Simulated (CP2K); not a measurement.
Two runs for the C K edge of ethylene glycol. Run A: CP2K XAS_TDP, all-electron GAPW, PBEh(45%), aug-cc-pVDZ, TDA, no relativity. Run B has a fault in its input.

First lines with a strength over 0.0015. A:

```
                       atom  energy (eV)  states  strength, one atom
C2 (bonded to C, O and 2 H)       284.72       1              0.0233
                                  285.49       1              0.0130
                                  285.82       1              0.0234
                                  286.85       1              0.0192
                                  287.09       1              0.0018
```

B:

```
                       atom  energy (eV)  states  strength, one atom
C2 (bonded to C, O and 2 H)       284.23       1              0.0450
                                  285.71       1              0.0466
                                  285.85       1              0.0321
                                  287.68       1              0.0110
                                  288.26       1              0.0126
```

What went wrong in run B?

The basis is far too small (basis from aug-cc-pVDZ to 3-21G*). Against PBEh(45%) in aug-cc-pVDZ, the leading line moves by -0.49 eV, to 284.23 eV; the strength of C2's goes from 0.0233 to 0.0450. The next line of C2 over the strength cut lies 1.48 eV higher, against 0.77. Another fault could leave a like mark.

Measured cost of the runs behind these results (CP2K, PBEh(45%), all-electron, C2H6O2, 10 atoms), all on 2 threads of Arm Neoverse V2, shared host:

| run | basis | wall time |
| --- | --- | --- |
| core-level spectrum | aug-cc-pVDZ | 37 s |
| core-level spectrum (altered settings) | 3-21G* | 18 s |

[Banner, clock and machine lines of the logs are left out without a mark of their own.]

[Logs are printed without paths, hosts, clocks, repeated set-up lines and the standing remarks that a program may print on its own settings, such as how far it seeks lower states.]

[Hosts, paths, dates, database ids (printed as entryN), source tags and the programs' standing remarks are cut or masked in the printed files.]
